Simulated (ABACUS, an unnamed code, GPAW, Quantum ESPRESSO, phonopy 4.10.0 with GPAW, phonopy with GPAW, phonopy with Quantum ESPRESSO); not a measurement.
# SrZrTe3 (Pm-3m): zone-centre modes from displaced atoms, part 2 of 2

Wanted: relaxed cell and Γ modes of SrZrTe3 (Pm-3m), from more than one program.

Quantum ESPRESSO 7.5; DFT LDA, scalar-relativistic, plane waves, JTH PAW pseudopotentials (first level; the others are named where they enter).

So far. Step 2 (A first look): No gap opens on this mesh, so smearing is kept; the start stands at -4.1 GPa. Step 5 (From forces to phonons, Quantum ESPRESSO LDA (own cell)): The lowest optical mode at Γ is imaginary, 62i cm⁻¹.

The structure was built from a prototype and need not be the compound's stable phase.

## Step 7: Forces on displaced atoms, GPAW LDA (own cell)

Level of this step: DFT LDA, scalar-relativistic, plane waves, GPAW PAW setups (GPAW).

Contents of forces.py:

```python
import os
import numpy as np
from ase.io import read, write
from gpaw import GPAW, PW, FermiDirac
from glob import glob
from ase.parallel import parprint, world

def calculator(label):
    return GPAW(mode=PW(500), xc='LDA', kpts={'size': (6, 6, 6), 'gamma': True}, occupations=FermiDirac(0.1),
                convergence={'forces': 1e-4, 'density': 1e-7}, maxiter=200, txt=label + '.txt')

forces = []
for name in sorted(glob('POSCAR-*')):
    atoms = read(name, format='vasp')
    atoms.calc = calculator(name.replace('POSCAR', 'disp'))
    forces.append(atoms.get_forces())
    parprint(name, 'energy', round(atoms.get_potential_energy(), 6), 'eV  largest force', round(float(abs(forces[-1]).max()), 5), 'eV/A', flush=True)
if world.rank == 0:
    np.save('forces.npy', np.array(forces))
```

Contents of POSCAR:

```
Sr Zr Te
 1.0000000000000000
     5.5093880999999989    0.0000000000000000    0.0000000000000000
     0.0000000000000000    5.5093880999999989    0.0000000000000000
     0.0000000000000000    0.0000000000000000    5.5093880999999989
 Sr  Zr  Te 
   1   1   3
Direct
  0.0000000000000000  0.0000000000000000  0.0000000000000000
  0.5000000000000000  0.5000000000000000  0.5000000000000000
  0.5000000000000000  0.5000000000000000  0.0000000000000000
  0.5000000000000000  0.0000000000000000  0.5000000000000000
  0.0000000000000000  0.5000000000000000  0.5000000000000000
```

Contents of displace.py:

```python
import phonopy
from phonopy.interface.calculator import read_crystal_structure, write_supercells_with_displacements

cell, info = read_crystal_structure('POSCAR', interface_mode='vasp')
ph = phonopy.Phonopy(cell, supercell_matrix=[1, 1, 1], primitive_matrix='P')
ph.generate_displacements(distance=0.01)
write_supercells_with_displacements('vasp', ph.supercell, ph.supercells_with_displacements)
ph.save('phonopy_disp.yaml')
print(len(ph.supercells_with_displacements), 'displaced supercells of', len(ph.supercell), 'atoms')
```

Started as:

```bash
$ python displace.py
$ mpirun -n 2 gpaw python forces.py
```

Log:

```text
POSCAR-001 energy -26.306486 eV  largest force 0.01002 eV/A
POSCAR-002 energy -26.306102 eV  largest force 0.09065 eV/A
POSCAR-003 energy -26.306109 eV  largest force 0.09257 eV/A
```

Hardware: 2 MPI ranks of Intel Xeon Platinum 8259CL at 2.50GHz (Skylake/Cascade Lake), shared host.

Numbers from this step:

| Quantity | Value |
| --- | --- |
| net force left over, by displaced cell | 0, 0, 0 eV/Å |

The largest force components lie between 0.010 and 0.093 eV/Å.

## Step 8: Force constants by phonopy, GPAW LDA (own cell)

Contents of phonons.py:

```python
import numpy as np
import phonopy

ph = phonopy.load('phonopy_disp.yaml', produce_fc=False, is_nac=False)
f = np.load('forces.npy')
ph.forces = f - f.mean(axis=1, keepdims=True)
ph.produce_force_constants()
ph.symmetrize_force_constants()
ph.run_qpoints([[0, 0, 0]])
print('THz', np.round(ph.qpoints.frequencies[0], 3))
ph.set_irreps([0, 0, 0], degeneracy_tolerance=0.05)
ph.show_irreps()
```

Started as:

```bash
$ python phonons.py
```

Log:

```text
THz [-1.829 -1.829 -1.829 -1.306 -1.306 -1.306 -0.    -0.    -0.     0.798
  0.798  0.798  6.567  6.567  6.567]

-------------------------------
  Irreducible representations
-------------------------------
q-point: [0. 0. 0.]
Point group: m-3m
Point group at q-point: m-3m

Original rotation matrices:

     1         2         3         4         5         6
 --------  --------  --------  --------  --------  --------
  1  0  0  -1  0  0   0 -1  0   0  1  0  -1  0  0   1  0  0
  0  1  0   0 -1  0   1  0  0  -1  0  0   0 -1  0   0  1  0
  0  0  1   0  0 -1   0  0  1   0  0 -1   0  0  1   0  0 -1

     7         8         9        10        11        12
 --------  --------  --------  --------  --------  --------
  0  1  0   0 -1  0   1  0  0  -1  0  0   0 -1  0   0  1  0
 -1  0  0   1  0  0   0 -1  0   0  1  0  -1  0  0   1  0  0
  0  0  1   0  0 -1   0  0 -1   0  0  1   0  0 -1   0  0  1

    13        14        15        16        17        18
 --------  --------  --------  --------  --------  --------
 -1  0  0   1  0  0   0  1  0   0 -1  0   0  0  1   0  0 -1
  0  1  0   0 -1  0   1  0  0  -1  0  0   1  0  0  -1  0  0
  0  0 -1   0  0  1   0  0 -1   0  0  1   0  1  0   0 -1  0

    19        20        21        22        23        24
 --------  --------  --------  --------  --------  --------
  0  0  1   0  0 -1   0  0  1   0  0 -1   0  0  1   0  0 -1
  0 -1  0   0  1  0  -1  0  0   1  0  0   0  1  0   0 -1  0
  1  0  0  -1  0  0   0 -1  0   0  1  0  -1  0  0   1  0  0

    25        26        27        28        29        30
 --------  --------  --------  --------  --------  --------
  0  0 -1   0  0  1   0  0 -1   0  0  1   0  0 -1   0  0  1
  1  0  0  -1  0  0   0 -1  0   0  1  0  -1  0  0   1  0  0
  0 -1  0   0  1  0  -1  0  0   1  0  0   0  1  0   0 -1  0

    31        32        33        34        35        36
 --------  --------  --------  --------  --------  --------
  0  0 -1   0  0  1   0  1  0   0 -1  0   1  0  0  -1  0  0
[...]
37        38        39        40        41        42
 --------  --------  --------  --------  --------  --------
[...]
43        44        45        46        47        48
 --------  --------  --------  --------  --------  --------
[...]
Transformation matrix:

 1.000  0.000  0.000
 0.000  1.000  0.000
 0.000  0.000  1.000

Rotation matrices after transformation matrix:

     E         i        C4        S4       C4^2       sgh
 --------  --------  --------  --------  --------  --------
[...]
C4        S4       C4^2       sgh       C2        sgd
 --------  --------  --------  --------  --------  --------
[...]
C4^2       sgh       C2        sgd       C3        S6
 --------  --------  --------  --------  --------  --------
[...]
C2        sgd       C3        S6        C4        S4
 --------  --------  --------  --------  --------  --------
[...]
C3        S6        C2        sgd       C3        S6
 --------  --------  --------  --------  --------  --------
[...]
C4        S4        C3        S6        C4        S4
 --------  --------  --------  --------  --------  --------
[...]
0  1  0   0 -1  0   0  0  1   0  0 -1   0  0  1   0  0 -1
  1  0  0  -1  0  0   1  0  0  -1  0  0   0 -1  0   0  1  0

    C3        S6        C2        sgd       C3        S6
 --------  --------  --------  --------  --------  --------
  0 -1  0   0  1  0  -1  0  0   1  0  0   0 -1  0   0  1  0
  0  0  1   0  0 -1   0  0  1   0  0 -1   0  0 -1   0  0  1
 -1  0  0   1  0  0   0  1  0   0 -1  0   1  0  0  -1  0  0

    C2        sgd       C3        S6        C4        S4
 --------  --------  --------  --------  --------  --------
 -1  0  0   1  0  0   0  1  0   0 -1  0   1  0  0  -1  0  0
  0  0 -1   0  0  1   0  0 -1   0  0  1   0  0 -1   0  0  1
  0 -1  0   0  1  0  -1  0  0   1  0  0   0  1  0   0 -1  0

Character table:

  1 (  -1.829): T1u
    ( 3,   0.0) ( 3, 180.0) ( 1,   0.0) ( 1, 180.0) ( 1, 180.0) ( 1,   0.0)
    ( 1,   0.0) ( 1, 180.0) ( 1, 180.0) ( 1,   0.0) ( 1, 180.0) ( 1,   0.0)
    ( 1, 180.0) ( 1,   0.0) ( 1, 180.0) ( 1,   0.0) ( 0,   0.0) ( 0,   0.0)
    ( 1, 180.0) ( 1,   0.0) ( 0,   0.0) ( 0,   0.0) ( 1,   0.0) ( 1, 180.0)
    ( 0,   0.0) ( 0,   0.0) ( 1, 180.0) ( 1,   0.0) ( 0,   0.0) ( 0,   0.0)
    ( 1,   0.0) ( 1, 180.0) ( 0,   0.0) ( 0,   0.0) ( 1,   0.0) ( 1, 180.0)
    ( 0,   0.0) ( 0,   0.0) ( 1, 180.0) ( 1,   0.0) ( 0,   0.0) ( 0,   0.0)
    ( 1, 180.0) ( 1,   0.0) ( 0,   0.0) ( 0,   0.0) ( 1,   0.0) ( 1, 180.0)

  4 (  -1.306): T2u
    ( 3,   0.0) ( 3, 180.0) ( 1, 180.0) ( 1,   0.0) ( 1, 180.0) ( 1,   0.0)
    ( 1, 180.0) ( 1,   0.0) ( 1, 180.0) ( 1,   0.0) ( 1,   0.0) ( 1, 180.0)
    ( 1, 180.0) ( 1,   0.0) ( 1,   0.0) ( 1, 180.0) ( 0,   0.0) ( 0,   0.0)
    ( 1,   0.0) ( 1, 180.0) ( 0,   0.0) ( 0,   0.0) ( 1, 180.0) ( 1,   0.0)
    ( 0,   0.0) ( 0,   0.0) ( 1,   0.0) ( 1, 180.0) ( 0,   0.0) ( 0,   0.0)
    ( 1, 180.0) ( 1,   0.0) ( 0,   0.0) ( 0,   0.0) ( 1, 180.0) ( 1,   0.0)
    ( 0,   0.0) ( 0,   0.0) ( 1,   0.0) ( 1, 180.0) ( 0,   0.0) ( 0,   0.0)
    ( 1,   0.0) ( 1, 180.0) ( 0,   0.0) ( 0,   0.0) ( 1, 180.0) ( 1,   0.0)

  7 (  -0.000): T1u
[...]
10 (   0.798): T1u
[...]
13 (   6.567): T1u
    ( 3,   0.0) ( 3, 180.0) ( 1,   0.0) ( 1, 180.0) ( 1, 180.0) ( 1,   0.0)
    ( 1,   0.0) ( 1, 180.0) ( 1, 180.0) ( 1,   0.0) ( 1, 180.0) ( 1,   0.0)
    ( 1, 180.0) ( 1,   0.0) ( 1, 180.0) ( 1,   0.0) ( 0,   0.0) ( 0,   0.0)
    ( 1, 180.0) ( 1,   0.0) ( 0,   0.0) ( 0,   0.0) ( 1,   0.0) ( 1, 180.0)
    ( 0,   0.0) ( 0,   0.0) ( 1, 180.0) ( 1,   0.0) ( 0,   0.0) ( 0,   0.0)
    ( 1,   0.0) ( 1, 180.0) ( 0,   0.0) ( 0,   0.0) ( 1,   0.0) ( 1, 180.0)
    ( 0,   0.0) ( 0,   0.0) ( 1, 180.0) ( 1,   0.0) ( 0,   0.0) ( 0,   0.0)
    ( 1, 180.0) ( 1,   0.0) ( 0,   0.0) ( 0,   0.0) ( 1,   0.0) ( 1, 180.0)
```

Worked out from the results:

```yaml
highest_optical_zone_centre_mode_no_lo_to_term: 219.0 cm⁻¹
lowest_optical_zone_centre_mode: -61.02 cm⁻¹
```

No LO-TO term; unit eigenvectors of the mass-weighted matrix. The modes at Γ (shares of kinetic energy by element, %) (negative means imaginary):

| mode | frequency (cm⁻¹) | symmetry | Sr % | Zr % | Te % |
| --- | --- | --- | --- | --- | --- |
| 1 | -61.0 | T1u | 84 | 2 | 15 |
| 2 | -61.0 | T1u | 84 | 2 | 15 |
| 3 | -61.0 | T1u | 84 | 2 | 15 |
| 4 | -43.6 | T2u | 0 | 0 | 100 |
| 5 | -43.6 | T2u | 0 | 0 | 100 |
| 6 | -43.6 | T2u | 0 | 0 | 100 |
| 7 | 0.0 | T1u | 16 | 16 | 68 |
| 8 | 0.0 | T1u | 16 | 16 | 68 |
| 9 | 0.0 | T1u | 16 | 16 | 68 |
| 10 | 26.6 | T1u | 1 | 43 | 57 |
| 11 | 26.6 | T1u | 1 | 43 | 57 |
| 12 | 26.6 | T1u | 1 | 43 | 57 |
| 13 | 219.0 | T1u | 0 | 39 | 61 |
| 14 | 219.0 | T1u | 0 | 39 | 61 |
| 15 | 219.0 | T1u | 0 | 39 | 61 |

The highest optical mode goes from 222 cm⁻¹ in the first level to 219 cm⁻¹, in a cell 0.6 % smaller.

## Step 9: The two compared: Quantum ESPRESSO LDA JTH PAW 40 (own cell) and GPAW LDA 500 (own cell)

Both runs label their modes, so like is set beside like.

Worked out from the results:

```
root-mean-square difference : 2.33 cm⁻¹
largest difference          : 3.19 cm⁻¹
```

Optical modes, paired by symmetry label. Frequencies side by side, by row:

| q (reciprocal lattice) | mode | Quantum ESPRESSO LDA JTH PAW 40 (own cell) (cm⁻¹) | GPAW LDA 500 (own cell) (cm⁻¹) |
| --- | --- | --- | --- |
| 0 0 0 | 1 | -62.49 | -61.02 |
| 0 0 0 | 2 | -62.49 | -61.02 |
| 0 0 0 | 3 | -62.49 | -61.02 |
| 0 0 0 | 4 | -43.82 | -43.57 |
| 0 0 0 | 5 | -43.82 | -43.57 |
| 0 0 0 | 6 | -43.82 | -43.57 |
| 0 0 0 | 10 | 29.66 | 26.62 |
| 0 0 0 | 11 | 29.66 | 26.62 |
| 0 0 0 | 12 | 29.66 | 26.62 |
| 0 0 0 | 13 | 222.2 | 219 |
| 0 0 0 | 14 | 222.2 | 219 |
| 0 0 0 | 15 | 222.2 | 219 |

The largest difference on the solved modes is 3.2 cm⁻¹, 1.4 % of the first level's highest frequency, on a mode that goes from 222 to 219 cm⁻¹.

## Step 10: Relaxing the cell, ABACUS LDA

A level has its own equilibrium cell, which is sought here; levels that aren't relaxed below take the first one's cell. Plane waves with PseudoDojo NC potentials: the basis doesn't move with the atoms and converges with the cutoff.

This step: DFT LDA, scalar-relativistic, plane waves, PseudoDojo norm-conserving pseudopotentials (ABACUS 3.10.1).

Contents of relax.py:

```python
import os
import numpy as np
from ase.io import read, write
import re
import subprocess
from ase.calculators.calculator import Calculator, all_changes
from ase.data import atomic_masses, atomic_numbers
from ase.units import Bohr, GPa
from ase.constraints import FixSymmetry
from ase.optimize import BFGS
from ase.filters import FrechetCellFilter

INPUT = """INPUT_PARAMETERS
calculation scf
basis_type pw
dft_functional lda
ecutwfc 86.0
pseudo_dir ../pseudo
smearing_method fd
smearing_sigma 0.00735
scf_thr 1e-10
scf_nmax 200
mixing_type broyden
mixing_beta 0.5
symmetry 1
cal_force 1
cal_stress 1
"""
KPT = "K_POINTS\n0\nGamma\n6 6 6 0 0 0\n"


class Abacus(Calculator):
    implemented_properties = ['energy', 'free_energy', 'forces', 'stress']

    def calculate(self, atoms=None, properties=None, system_changes=all_changes):
        super().calculate(atoms, properties, system_changes)
        a, d = self.atoms, self.directory
        elements = list(dict.fromkeys(a.symbols))
        stru = 'ATOMIC_SPECIES\n' + ''.join(f'{e} {atomic_masses[atomic_numbers[e]]:.4f} {e}.upf\n' for e in elements)
        stru += f'\nLATTICE_CONSTANT\n{1 / Bohr:.10f}\n\nLATTICE_VECTORS\n' + ''.join('%.10f %.10f %.10f\n' % tuple(v) for v in a.cell)
        stru += '\nATOMIC_POSITIONS\nDirect\n'
        for e in elements:
            x = a.get_scaled_positions(wrap=False)[a.symbols == e]
            stru += f'\n{e}\n0.0\n{len(x)}\n' + ''.join('%.10f %.10f %.10f 1 1 1\n' % tuple(v) for v in x)
        os.makedirs(d, exist_ok=True)
        for name, text in (('INPUT', INPUT), ('KPT', KPT), ('STRU', stru)):
            open(f'{d}/{name}', 'w').write(text)
        subprocess.run('abacus > abacus.out', shell=True, cwd=d, check=True)
        log = open(f'{d}/OUT.ABACUS/running_scf.log').read()
        if 'convergence has not been achieved' in log:
            raise RuntimeError('SCF not converged')
        rows = lambda head, n, k: np.array([l.split()[-3:] for l in log.split(head)[-1].split('\n') if len(l.split()) == k and re.search(r'\d\.\d', l)][:n], float)
        self.results['energy'] = self.results['free_energy'] = float(re.findall(r'!FINAL_ETOT_IS\s+(\S+)', log)[-1])
        self.results['forces'] = rows('TOTAL-FORCE (eV/Angstrom)', len(a), 4)
        if 'TOTAL-STRESS' in log:
            self.results['stress'] = -rows('TOTAL-STRESS (KBAR)', 3, 3).flat[[0, 4, 8, 5, 2, 1]] * 0.1 * GPa


def calculator(label):
    return Abacus(directory=label)

atoms = read('POSCAR')
atoms.set_constraint(FixSymmetry(atoms, symprec=1e-3))
atoms.calc = calculator('relax')
opt = BFGS(FrechetCellFilter(atoms), trajectory='relax.traj')
if not opt.run(fmax=0.002, steps=80):
    raise RuntimeError('relaxation not converged')
print('cell', atoms.cell.cellpar().round(4), 'volume per atom', round(atoms.get_volume() / len(atoms), 4))
```

Contents of POSCAR:

```
Sr Zr Te
 1.0000000000000000
     5.5203716000000007    0.0000000000000000    0.0000000000000000
     0.0000000000000000    5.5203716000000007    0.0000000000000000
     0.0000000000000000    0.0000000000000000    5.5203716000000007
 Sr  Zr  Te 
   1   1   3
Direct
  0.0000000000000000  0.0000000000000000  0.0000000000000000
  0.5000000000000000  0.5000000000000000  0.5000000000000000
  0.5000000000000000  0.5000000000000000  0.0000000000000000
  0.5000000000000000  0.0000000000000000  0.5000000000000000
  0.0000000000000000  0.5000000000000000  0.5000000000000000
```

Started as:

```bash
$ OMP_NUM_THREADS=2 python relax.py
```

Log:

```text
Info: Local MPI proc number: 1,OpenMP thread number: 2,Total thread number: 2,Local thread limit: 96
Info: Local MPI proc number: 1,OpenMP thread number: 2,Total thread number: 2,Local thread limit: 96
Info: Local MPI proc number: 1,OpenMP thread number: 2,Total thread number: 2,Local thread limit: 96
```

The run was cut off at its time limit.

The time allotted to this level ran out, so this level gives no phonons.

## Step 11: The ladder

Results are set side by side.

Optical modes at the zone centre, no LO-TO term. Levels:

| level | volume (Å³/atom) | highest (cm⁻¹) | median (cm⁻¹) | lowest optical (cm⁻¹) | imaginary modes |
| --- | --- | --- | --- | --- | --- |
| Quantum ESPRESSO LDA JTH PAW 40 (own cell) | 33.65 | 222.2 | -7.1 | -62.5 | 6 |
| GPAW LDA 500 (own cell) | 33.45 | 219 | -8.5 | -61 | 6 |

The highest mode spans 219.0 to 222.2 cm⁻¹ over the rows.

## Step 12: Outcome

```yaml
space_group_after_relaxation: Pm-3m
highest_and_lowest_optical_mode_quantum_espresso_lda_jth_paw_40_own_cell: 222 and -62 cm⁻¹
highest_and_lowest_optical_mode_gpaw_lda_500_own_cell: 219 and -61 cm⁻¹
highest_optical_zone_centre_mode_no_lo_to_term_first_level: 222.2 cm⁻¹
```

In words: With Quantum ESPRESSO LDA the optical modes of SrZrTe3 at the zone centre run from 62i to 222 cm⁻¹, so the structure is a saddle point at this level. Each in its own relaxed cell, GPAW LDA 500 misses Quantum ESPRESSO LDA JTH PAW 40 by 1.0 % of its highest frequency (root mean square). Imaginary modes count as negative numbers here; near zero a small change of the force constants moves a frequency far, so these shares overstate differences in soft modes and another measure could rank the levels otherwise. No phonons were obtained from ABACUS LDA. Every level has imaginary modes at the zone centre, so this structure is a saddle point. These are harmonic frequencies at zero temperature: anharmonic shifts and linewidths and thermal expansion are left out. Spin-orbit coupling is left out, which can matter for the heavy elements here. In a metal the frequencies hang on the k mesh and the smearing, most of all near Kohn anomalies. The unnamed code's run uses PAW files made for PBE under another functional. The structure is a hypothetical one, built on a prototype. The electrons are smeared by 0.1 eV in the forces, which acts like an electron temperature; in a metal or semimetal, modes can move by several per cent with it and with the k mesh.

[Host names and launcher messages were left out of these logs when they were recorded.]

[Logs are printed without paths, hosts, clocks, repeated set-up lines and the standing remarks that a program may print on its own settings, such as how far it seeks lower states.]

[Hosts, paths, dates, database ids (printed as entryN), source tags and the programs' standing remarks are cut or masked in the printed files.]
